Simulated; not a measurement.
# Simulated STM of Ni(221), part 2 of 2

What would an STM show on Ni(221) at several biases?

Plane-wave DFT, PBE-D3(BJ), built-in PAW (the session's first sound run).

So far, work function, upper face (eV): step 2 (relaxation) 4.75.

**3. Images and spectra (continued)**

Band density in the cb plane at fractional x = 0.000, with atoms of Ni within 0.2 Å of it.

Ten steps, logarithmic in the rise over the least value, from '0' (0.00 Å⁻³) to '9' (0.27 Å⁻³), each cell a mean:
```
00000000000000000000001454102688520000000000
00000000000000000110002697200354310000000000
00000011000000001342001687300011100000000000
00000011000000002685101354200000000000000000
00000000001332002786200111000000000000000000
00000000014774101454100000000000000000000000
00000000014995100121000000000000000000000000
00000000014764100000000000000000000000000000
00000000001321000000000000121100000000000000
00000000000000000000000001465310000000000000
00000000000000000000111002699520000000000000
00000000000000000001343101588521000000000000
00000000000000110002686200244310000000000000
00000000000001342002696300011100000000000000
00000000000004884101454100000000000000000000
00000012321014895100111000000000000000000000
00000136763003663100000000000001000000000000
00000137995101221000000000000122100000000000
00000124774100000000000000001466310000000000
00000001321000000000000111002798410000000000
```
Columns run along c (16.0 Å, from fractional 0.24 to 0.86 of the cell), rows up along b (7.5 Å). Atoms in or near the plane, at fractional coordinates: Ni at (0.35, 0.11), Ni at (0.40, 0.67), Ni at (0.44, 0.22), Ni at (0.49, 0.78), Ni at (0.53, 0.33), Ni at (0.58, 0.89), Ni at (0.62, 0.45), Ni at (0.66, 0.00).

Band density in the cb plane at fractional x = 0.000, with atoms of Ni within 0.2 Å of it.

Ten steps, logarithmic in the rise over the least value, from '0' (0.0 Å⁻³) to '9' (2.0 Å⁻³), each cell a mean:
```
00000000000000000000001454102698521000000000
00000000000000000010002697201354310000000000
00000000000000001342101587300111100000000000
00000001000000002685201354100000000000000000
00000000001331002786200011000000000000000000
00000000013774101453100000000000000000000000
00000000025995100121000000000000000000000000
00000000014663100000000000000000000000000000
00000000001221000000000000121000000000000000
00000000000000000000000001465210000000000000
00000000000000000000110002698520000000000000
00000000000000000001343101588520000000000000
00000000000000110002686200244310000000000000
00000000000002442002686200011100000000000000
00000000000013784101354100000000000000000000
00000012321014895100111000000000000000000000
00000125763002563100000000000011000000000000
00000137995100121000000000000123200000000000
00000125774100000000000000001466310000000000
00000011231000000000000111003799520000000000
```
Columns run along c (16.0 Å, from fractional 0.24 to 0.86 of the cell), rows up along b (7.5 Å). Atoms in or near the plane, at fractional coordinates: Ni at (0.35, 0.11), Ni at (0.40, 0.67), Ni at (0.44, 0.22), Ni at (0.49, 0.78), Ni at (0.53, 0.33), Ni at (0.58, 0.89), Ni at (0.62, 0.45), Ni at (0.66, 0.00).

By hand: a state at energy E under a flat barrier decays with κ = 0.512 √(barrier in eV) Å⁻¹. For the window at +0.05 V the mean barrier is 4.74 − (+0.03) = 4.71 eV, so κ = 1.11 Å⁻¹ for states at the zone centre; the fit gives 1.18 Å⁻¹. It is larger, as for states with momentum along the surface, which decay faster.

Over the biases and setpoints the corrugation runs from 0.68 to 1.0 Å.

**4. Varying the input**

A run with a changed input: it repeats the earlier run that gave the images with kpoints.mp_grid.grid from [24, 8, 1] to [6, 2, 1]; its output block differs too.

input.yaml reads:

```yaml
crystal:
  lattice:
    - [2.48901587, 0.0, 0.0]
    - [0.0, 7.46704761, 0.0]
    - [0.0, 0.0, 25.8]
  atoms:
    - { symbol: Ni, position: [0.5, 0.83333333, 0.3294573643], spin: 0.7 }
    - { symbol: Ni, position: [0.0, 0.11111111, 0.3521963824], spin: 0.7 }
    - { symbol: Ni, position: [0.5, 0.38888889, 0.3749354005], spin: 0.7 }
    - { symbol: Ni, position: [0.0, 0.66666667, 0.3976744186], spin: 0.7 }
    - { symbol: Ni, position: [0.5, 0.94444444, 0.4204134367], spin: 0.7 }
    - { symbol: Ni, position: [0.0, 0.2245958531, 0.4420264318], spin: 0.7 }
    - { symbol: Ni, position: [0.5, 0.5016146319, 0.464592751], spin: 0.7 }
    - { symbol: Ni, position: [0.0, 0.7783679896, 0.4875887975], spin: 0.7 }
    - { symbol: Ni, position: [0.5, 0.057100579, 0.5090039881], spin: 0.7 }
    - { symbol: Ni, position: [0.0, 0.3326425659, 0.5319411398], spin: 0.7 }
    - { symbol: Ni, position: [0.5, 0.6091860512, 0.5541147233], spin: 0.7 }
    - { symbol: Ni, position: [0.0, 0.8904015521, 0.5758824742], spin: 0.7 }
    - { symbol: Ni, position: [0.5, 0.1716575906, 0.6001875459], spin: 0.7 }
    - { symbol: Ni, position: [0.0, 0.4454100078, 0.6219393864], spin: 0.7 }
    - { symbol: Ni, position: [0.5, 0.7214991118, 0.6429219664], spin: 0.7 }
    - { symbol: Ni, position: [0.0, -0.0047504674, 0.6624302086], spin: 0.7 }
magnetization:
  spin_polarized: true
kpoints:
  mp_grid: { grid: [6, 2, 1] }
hamiltonian:
  xc: pbe
  dispersion: d3bj
scf:
  occupations: { method: fermi_dirac, width: 0.05 }
  convergence: { dr2_threshold: 1.0e-09 }
  n_extra_bands: 31
efield:
  axis: 3
  dipole_correction: true
  ramp_position: 0.97
  ramp_width: 0.06
output:
  band_densities: [{ e_range: [-0.4, 0] }, { e_range: [0, 0.4] }]
  write_potential: true
  write_density: true
  volumetric_format: npy
```

Command:

```
> dft run input.yaml --threads 4 --pin off --max-ram 12288MiB --backend cpu --events-out ev --progress --plain --runs-dir out
```

Run time: 98 s. Hardware: 4 threads of AMD EPYC 7R13 (Zen 3), shared host; peak memory 2.6 GiB.

```tsv
quantity	this run	earlier run	difference
work function, upper face (eV)	4.732	4.738	-0.0056
dipole along the normal (e·Å)	-0.001944	-0.002080	1.4e-4
total moment (μB)	10.95	10.82	0.13
decay constant at -0.4 V (Å⁻¹)	1.170	1.192	-0.022
corrugation at -0.4 V, setpoint from 3.5 Å (Å)	0.8146	0.8819	-0.067
corrugation at -0.4 V, setpoint from 3.5 Å, polarised tip (Å)	0.7545	0.8772	-0.12
decay constant at +0.4 V (Å⁻¹)	1.123	1.147	-0.024
corrugation at +0.4 V, setpoint from 3.5 Å (Å)	0.8670	0.8313	0.036
```

What moves beyond 0.01 in its unit (for the dipole 0.5 % and 5e-5 e·Å, for corrugations under 0.1 Å a tenth of their size): corrugation at -0.4 V, setpoint from 3.5 Å, polarised tip (-0.123 Å), corrugation at -0.4 V, setpoint from 3.5 Å (-0.0673 Å), total moment (+0.126 μB), corrugation at +0.4 V, setpoint from 3.5 Å (+0.0357 Å) and dipole along the normal (+0.000136 e·Å), among others.

The change shows in the results, which are not taken further.

**5. Summary of results**

```json
{"work function": "4.74 eV", "filled states, sample bias -0.05 V, setpoint the mean density at 3.5 Å": "corrugation 1.0 Å, highest over Ni", "filled states, sample bias -0.4 V, setpoint the mean density at 3.5 Å": "corrugation 0.88 Å, highest over Ni", "filled states, sample bias -1.2 V, setpoint the mean density at 3.5 Å": "corrugation 0.80 Å, highest over Ni", "empty states, sample bias +0.05 V, setpoint the mean density at 3.5 Å": "corrugation 0.68 Å, highest over Ni", "empty states, sample bias +0.4 V, setpoint the mean density at 3.5 Å": "corrugation 0.83 Å, highest over Ni", "empty states, sample bias +1.2 V, setpoint the mean density at 3.5 Å": "corrugation 0.85 Å, highest over Ni"}
```

What this shows: The bright spots lie over Ni in the filled states and over Ni in the empty states, with corrugations from 0.68 to 1.0 Å. Between 3 and 5 Å the density falls as exp(−2κz) with κ from 1.07 to 1.23 Å⁻¹, so the current drops by a factor of 8.4 to 12 per ångström. A spin-polarised tip changes the corrugation; over all biases run the largest change is from 0.83 to 0.78 Å. On this stepped face the corrugation is mostly the profile of the step. Windows of 0.1 eV or less hold few states of the mesh, so their images are sensitive to sampling. The Tersoff-Hamann model takes an s-wave tip and leaves out forces between tip and sample. The in-plane cell was held at the value typed in, not relaxed. The magnetic order is the one reached from the typed start; other orders were not compared.

[Logs are printed without paths, hosts, clocks, repeated set-up lines and the standing remarks that a program may print on its own settings, such as how far it seeks lower states.]

[Hosts, paths, dates, database ids (printed as entryN), source tags and the programs' standing remarks are cut or masked in the printed files.]
